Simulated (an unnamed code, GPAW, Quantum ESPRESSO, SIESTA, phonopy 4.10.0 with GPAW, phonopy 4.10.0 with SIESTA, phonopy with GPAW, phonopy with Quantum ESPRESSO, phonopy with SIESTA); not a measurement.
# BaOs (Pm-3m): zone-centre modes from displaced atoms, part 2 of 2

Aim: the zone-centre modes of BaOs (Pm-3m) from the forces on displaced atoms, in more than one program.

Quantum ESPRESSO 7.5; DFT LDA, plane waves, GBRV ultrasoft pseudopotentials (first level; the others are named where they enter).

So far, highest optical zone-centre mode (no LO-TO term) (cm⁻¹): step 5 (from forces to phonons, Quantum ESPRESSO LDA (own cell)) 118.

The structure was built from a prototype and need not be the compound's stable phase.

**8. Force constants by phonopy, GPAW LDA (own cell)**

Level of this step: DFT LDA, scalar-relativistic, plane waves, GPAW PAW setups (phonopy 4.10.0 with GPAW).

File phonons.py:

```python
import numpy as np
import phonopy

ph = phonopy.load('phonopy_disp.yaml', produce_fc=False, is_nac=False)
f = np.load('forces.npy')
ph.forces = f - f.mean(axis=1, keepdims=True)
ph.produce_force_constants()
ph.symmetrize_force_constants()
ph.run_qpoints([[0, 0, 0]])
print('THz', np.round(ph.qpoints.frequencies[0], 3))
ph.set_irreps([0, 0, 0], degeneracy_tolerance=0.05)
ph.show_irreps()
```

Run with:

```
> python phonons.py
```

The log of the run:

```text
THz [0.    0.    0.    3.587 3.587 3.587]

-------------------------------
  Irreducible representations
-------------------------------
q-point: [0. 0. 0.]
Point group: m-3m
Point group at q-point: m-3m

Original rotation matrices:

     1         2         3         4         5         6
 --------  --------  --------  --------  --------  --------
  1  0  0  -1  0  0   0 -1  0   0  1  0  -1  0  0   1  0  0
  0  1  0   0 -1  0   1  0  0  -1  0  0   0 -1  0   0  1  0
  0  0  1   0  0 -1   0  0  1   0  0 -1   0  0  1   0  0 -1

     7         8         9        10        11        12
 --------  --------  --------  --------  --------  --------
  0  1  0   0 -1  0   1  0  0  -1  0  0   0 -1  0   0  1  0
 -1  0  0   1  0  0   0 -1  0   0  1  0  -1  0  0   1  0  0
  0  0  1   0  0 -1   0  0 -1   0  0  1   0  0 -1   0  0  1

    13        14        15        16        17        18
 --------  --------  --------  --------  --------  --------
 -1  0  0   1  0  0   0  1  0   0 -1  0   0  0  1   0  0 -1
  0  1  0   0 -1  0   1  0  0  -1  0  0   1  0  0  -1  0  0
  0  0 -1   0  0  1   0  0 -1   0  0  1   0  1  0   0 -1  0

    19        20        21        22        23        24
 --------  --------  --------  --------  --------  --------
  0  0  1   0  0 -1   0  0  1   0  0 -1   0  0  1   0  0 -1
  0 -1  0   0  1  0  -1  0  0   1  0  0   0  1  0   0 -1  0
  1  0  0  -1  0  0   0 -1  0   0  1  0  -1  0  0   1  0  0

    25        26        27        28        29        30
 --------  --------  --------  --------  --------  --------
  0  0 -1   0  0  1   0  0 -1   0  0  1   0  0 -1   0  0  1
  1  0  0  -1  0  0   0 -1  0   0  1  0  -1  0  0   1  0  0
  0 -1  0   0  1  0  -1  0  0   1  0  0   0  1  0   0 -1  0

    31        32        33        34        35        36
 --------  --------  --------  --------  --------  --------
  0  0 -1   0  0  1   0  1  0   0 -1  0   1  0  0  -1  0  0
[...]
37        38        39        40        41        42
 --------  --------  --------  --------  --------  --------
[...]
43        44        45        46        47        48
 --------  --------  --------  --------  --------  --------
[...]
Transformation matrix:

 1.000  0.000  0.000
 0.000  1.000  0.000
 0.000  0.000  1.000

Rotation matrices after transformation matrix:

     E         i        C4        S4       C4^2       sgh
 --------  --------  --------  --------  --------  --------
[...]
C4        S4       C4^2       sgh       C2        sgd
 --------  --------  --------  --------  --------  --------
[...]
C4^2       sgh       C2        sgd       C3        S6
 --------  --------  --------  --------  --------  --------
[...]
C2        sgd       C3        S6        C4        S4
 --------  --------  --------  --------  --------  --------
[...]
C3        S6        C2        sgd       C3        S6
 --------  --------  --------  --------  --------  --------
[...]
C4        S4        C3        S6        C4        S4
 --------  --------  --------  --------  --------  --------
[...]
0  1  0   0 -1  0   0  0  1   0  0 -1   0  0  1   0  0 -1
  1  0  0  -1  0  0   1  0  0  -1  0  0   0 -1  0   0  1  0

    C3        S6        C2        sgd       C3        S6
 --------  --------  --------  --------  --------  --------
  0 -1  0   0  1  0  -1  0  0   1  0  0   0 -1  0   0  1  0
  0  0  1   0  0 -1   0  0  1   0  0 -1   0  0 -1   0  0  1
 -1  0  0   1  0  0   0  1  0   0 -1  0   1  0  0  -1  0  0

    C2        sgd       C3        S6        C4        S4
 --------  --------  --------  --------  --------  --------
 -1  0  0   1  0  0   0  1  0   0 -1  0   1  0  0  -1  0  0
  0  0 -1   0  0  1   0  0 -1   0  0  1   0  0 -1   0  0  1
  0 -1  0   0  1  0  -1  0  0   1  0  0   0  1  0   0 -1  0

Character table:

  1 (  -0.000): T1u
    ( 3,   0.0) ( 3, 180.0) ( 1,   0.0) ( 1, 180.0) ( 1, 180.0) ( 1,   0.0)
    ( 1,   0.0) ( 1, 180.0) ( 1, 180.0) ( 1,   0.0) ( 1, 180.0) ( 1,   0.0)
    ( 1, 180.0) ( 1,   0.0) ( 1, 180.0) ( 1,   0.0) ( 0,   0.0) ( 0,   0.0)
    ( 1, 180.0) ( 1,   0.0) ( 0,   0.0) ( 0,   0.0) ( 1,   0.0) ( 1, 180.0)
    ( 0,   0.0) ( 0,   0.0) ( 1, 180.0) ( 1,   0.0) ( 0,   0.0) ( 0,   0.0)
    ( 1,   0.0) ( 1, 180.0) ( 0,   0.0) ( 0,   0.0) ( 1,   0.0) ( 1, 180.0)
    ( 0,   0.0) ( 0,   0.0) ( 1, 180.0) ( 1,   0.0) ( 0,   0.0) ( 0,   0.0)
    ( 1, 180.0) ( 1,   0.0) ( 0,   0.0) ( 0,   0.0) ( 1,   0.0) ( 1, 180.0)

  4 (   3.587): T1u
    ( 3,   0.0) ( 3, 180.0) ( 1,   0.0) ( 1, 180.0) ( 1, 180.0) ( 1,   0.0)
    ( 1,   0.0) ( 1, 180.0) ( 1, 180.0) ( 1,   0.0) ( 1, 180.0) ( 1,   0.0)
    ( 1, 180.0) ( 1,   0.0) ( 1, 180.0) ( 1,   0.0) ( 0,   0.0) ( 0,   0.0)
    ( 1, 180.0) ( 1,   0.0) ( 0,   0.0) ( 0,   0.0) ( 1,   0.0) ( 1, 180.0)
    ( 0,   0.0) ( 0,   0.0) ( 1, 180.0) ( 1,   0.0) ( 0,   0.0) ( 0,   0.0)
    ( 1,   0.0) ( 1, 180.0) ( 0,   0.0) ( 0,   0.0) ( 1,   0.0) ( 1, 180.0)
    ( 0,   0.0) ( 0,   0.0) ( 1, 180.0) ( 1,   0.0) ( 0,   0.0) ( 0,   0.0)
    ( 1, 180.0) ( 1,   0.0) ( 0,   0.0) ( 0,   0.0) ( 1,   0.0) ( 1, 180.0)
```

Worked out from the results:

| Quantity | Value |
| --- | --- |
| highest optical zone-centre mode (no LO-TO term) | 119.6 cm⁻¹ |
| lowest optical zone-centre mode | 119.6 cm⁻¹ |

No LO-TO term; unit eigenvectors of the mass-weighted matrix. The modes at Γ (shares of kinetic energy by element, %):

```csv
mode,frequency (cm⁻¹),symmetry,Ba %,Os %
1,0.0,T1u,42,58
2,0.0,T1u,42,58
3,0.0,T1u,42,58
4,119.6,T1u,58,42
5,119.6,T1u,58,42
6,119.6,T1u,58,42
```

The highest optical mode goes from 117.5 cm⁻¹ in the first level to 119.6 cm⁻¹, in a cell 0.7 % larger.

**9. The two compared: Quantum ESPRESSO LDA GBRV ultrasoft 40 (own cell) and GPAW LDA 600 (own cell)**

Modes are matched by rank at each shared wavevector, so modes of unlike symmetry can be paired where their order differs.

Numbers from this step:

```
root-mean-square difference : 2.13 cm⁻¹
largest difference          : 2.13 cm⁻¹
```

Mode numbers are those of the first run; the acoustic modes at Γ are left out. Frequencies side by side, by row:

```csv
q (reciprocal lattice),mode,Quantum ESPRESSO LDA GBRV ultrasoft 40 (own cell) (cm⁻¹),GPAW LDA 600 (own cell) (cm⁻¹)
0 0 0,4,117.5,119.6
0 0 0,5,117.5,119.6
0 0 0,6,117.5,119.6
```

The largest difference on the solved modes is 2.1 cm⁻¹, 1.8 % of the first level's highest frequency.

**10. Forces on displaced atoms, SIESTA LDA DZP**

Strictly confined atomic orbitals (DZP) keep the basis small; forces then carry an error of the basis and a ripple from the real-space grid.

This step: DFT LDA, numerical atomic orbitals (DZP), PseudoDojo norm-conserving pseudopotentials converted to PSML (SIESTA 5.4.2).

File forces.py:

```python
import os
import numpy as np
from ase.io import read, write
from ase.units import Rydberg
from ase.calculators.siesta import Siesta
from ase.calculators.siesta.parameters import Species
from glob import glob

def calculator(label):
    return Siesta(label='siesta', directory=label, command='mpirun -n 4 siesta < PREFIX.fdf > PREFIX.out', xc='PW92', basis_set='DZP',
                  energy_shift=0.02 * Rydberg, mesh_cutoff=800 * Rydberg, spin='non-polarized', pseudo_path=os.path.abspath('pseudo'), symlink_pseudos=True,
                  species=[Species(symbol=e, basis_set='DZP', pseudopotential=e + '.psml') for e in ['Ba', 'Os']],
                  fdf_arguments={'kgrid.MonkhorstPack': ['12 0 0 0.0', '0 12 0 0.0', '0 0 12 0.0'], 'SCF.DM.Tolerance': 1e-6, 'MaxSCFIterations': 200, 'SCF.MustConverge': True,
                                 'ElectronicTemperature': '0.1 eV', 'SCF.Mixer.Weight': 0.2, 'SCF.Mixer.History': 8, 'Diag.ParallelOverK': True,
                                 'Grid.CellSampling': ['0.5 0.5 0.0', '0.5 0.0 0.5', '0.0 0.5 0.5']})

forces = []
for name in sorted(glob('POSCAR-*')):
    atoms = read(name, format='vasp')
    atoms.calc = calculator(name.replace('POSCAR', 'disp'))
    forces.append(atoms.get_forces())
    print(name, 'energy', round(atoms.get_potential_energy(), 6), 'eV  largest force', round(float(abs(forces[-1]).max()), 5), 'eV/A', flush=True)
np.save('forces.npy', np.array(forces))
```

File POSCAR:

```
Ba Os
 1.0000000000000000
     3.6245121999999990    0.0000000000000000    0.0000000000000000
     0.0000000000000000    3.6245121999999990    0.0000000000000000
     0.0000000000000000    0.0000000000000000    3.6245121999999990
 Ba  Os 
   1   1
Direct
  0.0000000000000000  0.0000000000000000  0.0000000000000000
  0.5000000000000000  0.5000000000000000  0.5000000000000000
```

File displace.py:

```python
import phonopy
from phonopy.interface.calculator import read_crystal_structure, write_supercells_with_displacements

cell, info = read_crystal_structure('POSCAR', interface_mode='vasp')
ph = phonopy.Phonopy(cell, supercell_matrix=[1, 1, 1], primitive_matrix='P')
ph.generate_displacements(distance=0.02)
write_supercells_with_displacements('vasp', ph.supercell, ph.supercells_with_displacements)
ph.save('phonopy_disp.yaml')
print(len(ph.supercells_with_displacements), 'displaced supercells of', len(ph.supercell), 'atoms')
```

Run with:

```
> python displace.py
> python forces.py
```

The log of the run:

```text
POSCAR-001 energy -3511.44534 eV  largest force 0.16827 eV/A
POSCAR-002 energy -3511.445304 eV  largest force 0.16908 eV/A
```

Worked out from the results:

```yaml
net_force_left_over_by_displaced_cell: 4.00e-4, 7.70e-4 eV/Å
```

The largest force component is 0.17 eV/Å.

**11. From forces to phonons, SIESTA LDA DZP**

phonons.py is that of step 8.

Run with:

```
> python phonons.py
```

The log of the run:

```text
THz [0.    0.    0.    5.079 5.079 5.079]

-------------------------------
  Irreducible representations
-------------------------------
q-point: [0. 0. 0.]
Point group: m-3m
Point group at q-point: m-3m

Original rotation matrices:

     1         2         3         4         5         6
 --------  --------  --------  --------  --------  --------
  1  0  0  -1  0  0   0 -1  0   0  1  0  -1  0  0   1  0  0
  0  1  0   0 -1  0   1  0  0  -1  0  0   0 -1  0   0  1  0
  0  0  1   0  0 -1   0  0  1   0  0 -1   0  0  1   0  0 -1

     7         8         9        10        11        12
 --------  --------  --------  --------  --------  --------
[...]
13        14        15        16        17        18
 --------  --------  --------  --------  --------  --------
[...]
37        38        39        40        41        42
[...]
43        44        45        46        47        48
[...]
Transformation matrix:

 1.000  0.000  0.000
 0.000  1.000  0.000
 0.000  0.000  1.000

Rotation matrices after transformation matrix:

[...]
C4        S4       C4^2       sgh       C2        sgd
[...]
C4^2       sgh       C2        sgd       C3        S6
[...]
C2        sgd       C3        S6        C4        S4
[...]
C3        S6        C2        sgd       C3        S6
[...]
C4        S4        C3        S6        C4        S4
[...]
C3        S6        C2        sgd       C3        S6
 --------  --------  --------  --------  --------  --------
[...]
C2        sgd       C3        S6        C4        S4
 --------  --------  --------  --------  --------  --------
[...]
0  0 -1   0  0  1   0  0 -1   0  0  1   0  0 -1   0  0  1
  0 -1  0   0  1  0  -1  0  0   1  0  0   0  1  0   0 -1  0

Character table:

  1 (  -0.000): T1u
    ( 3,   0.0) ( 3, 180.0) ( 1,   0.0) ( 1, 180.0) ( 1, 180.0) ( 1,   0.0)
    ( 1,   0.0) ( 1, 180.0) ( 1, 180.0) ( 1,   0.0) ( 1, 180.0) ( 1,   0.0)
    ( 1, 180.0) ( 1,   0.0) ( 1, 180.0) ( 1,   0.0) ( 0,   0.0) ( 0,   0.0)
[...]
4 (   5.079): T1u
[...]
( 0,   0.0) ( 0,   0.0) ( 1, 180.0) ( 1,   0.0) ( 0,   0.0) ( 0,   0.0)
    ( 1, 180.0) ( 1,   0.0) ( 0,   0.0) ( 0,   0.0) ( 1,   0.0) ( 1, 180.0)
```

Numbers from this step:

```
highest optical zone-centre mode (no LO-TO term) : 169.4 cm⁻¹
lowest optical zone-centre mode                  : 169.4 cm⁻¹
```

No LO-TO term; unit eigenvectors of the mass-weighted matrix. The modes at Γ (shares of kinetic energy by element, %):

```csv
mode,frequency (cm⁻¹),symmetry,Ba %,Os %
1,0.0,T1u,42,58
2,0.0,T1u,42,58
3,0.0,T1u,42,58
4,169.4,T1u,58,42
5,169.4,T1u,58,42
6,169.4,T1u,58,42
```

The highest optical mode goes from 118 cm⁻¹ in the first level to 169 cm⁻¹ in the same cell.

**12. The two compared: Quantum ESPRESSO LDA GBRV ultrasoft 40 (own cell) and SIESTA LDA DZP**

Worked out from the results:

| Item | Value |
| --- | --- |
| root-mean-square difference | 51.92 cm⁻¹ |
| largest difference | 51.92 cm⁻¹ |

Optical modes, paired by symmetry label. Frequencies side by side, by row:

```csv
q (reciprocal lattice),mode,Quantum ESPRESSO LDA GBRV ultrasoft 40 (own cell) (cm⁻¹),SIESTA LDA DZP (cm⁻¹)
0 0 0,4,117.5,169.4
0 0 0,5,117.5,169.4
0 0 0,6,117.5,169.4
```

The largest difference on the solved modes is 51.9 cm⁻¹, 44 % of the first level's highest frequency, on a mode that goes from 118 to 169 cm⁻¹. With one functional a miss of this size is no scatter between programs: it points to the atomic-orbital basis or the pseudopotentials of the second run.

**13. All levels side by side**

Results are set side by side.

Optical modes at the zone centre, no LO-TO term. Levels:

```csv
level,volume (Å³/atom),highest (cm⁻¹),median (cm⁻¹),lowest optical (cm⁻¹),imaginary modes
Quantum ESPRESSO LDA GBRV ultrasoft 40 (own cell),23.81,117.5,117.5,117.5,0
GPAW LDA 600 (own cell),23.98,119.6,119.6,119.6,0
SIESTA LDA DZP,23.81,169.4,169.4,169.4,0
```

The highest mode spans 117.5 to 169.4 cm⁻¹ over the rows.

**14. Outcome**

| Quantity | Value |
| --- | --- |
| space group after relaxation | Pm-3m |
| highest and lowest optical mode, Quantum ESPRESSO LDA GBRV ultrasoft 40 (own cell) | 118 and 118 cm⁻¹ |
| highest and lowest optical mode, GPAW LDA 600 (own cell) | 120 and 120 cm⁻¹ |
| highest and lowest optical mode, SIESTA LDA DZP | 169 and 169 cm⁻¹ |
| highest optical zone-centre mode (no LO-TO term) (first level) | 117.5 cm⁻¹ |

With Quantum ESPRESSO LDA the optical modes of BaOs at the zone centre lie at 118 cm⁻¹, so it is stable at Γ. In the first level's cell, SIESTA LDA DZP misses Quantum ESPRESSO LDA GBRV ultrasoft 40 by 44 % of its highest frequency (root mean square). Each in its own relaxed cell, GPAW LDA 600 misses Quantum ESPRESSO LDA GBRV ultrasoft 40 by 1.8 % of its highest frequency (root mean square). GPAW LDA 600 (own cell) and SIESTA LDA DZP stand 42 % apart by the same measure. The levels ran on unlike k meshes (10×10×10 and 12×12×12), which enters the differences in a metal. Where modes are paired by rank, a crossing of modes can hide larger changes than these shares show. No row of the table has an imaginary mode at the zone centre; other wavevectors were not solved. These are harmonic frequencies at zero temperature: anharmonic shifts and linewidths and thermal expansion are left out. Spin-orbit coupling is left out, which can matter for the heavy elements here. In a metal the frequencies hang on the k mesh and the smearing, most of all near Kohn anomalies. The unnamed code's run uses PAW files made for PBE under another functional. The structure is a hypothetical one, built on a prototype. The electrons are smeared by 0.1 eV in the forces, which acts like an electron temperature; in a metal or semimetal, modes can move by several per cent with it and with the k mesh.

[Host names and launcher messages were left out of these logs when they were recorded.]

[Logs are printed without paths, hosts, clocks, repeated set-up lines and the standing remarks that a program may print on its own settings, such as how far it seeks lower states.]

[Hosts, paths, dates, database ids (printed as entryN), source tags and the programs' standing remarks are cut or masked in the printed files.]
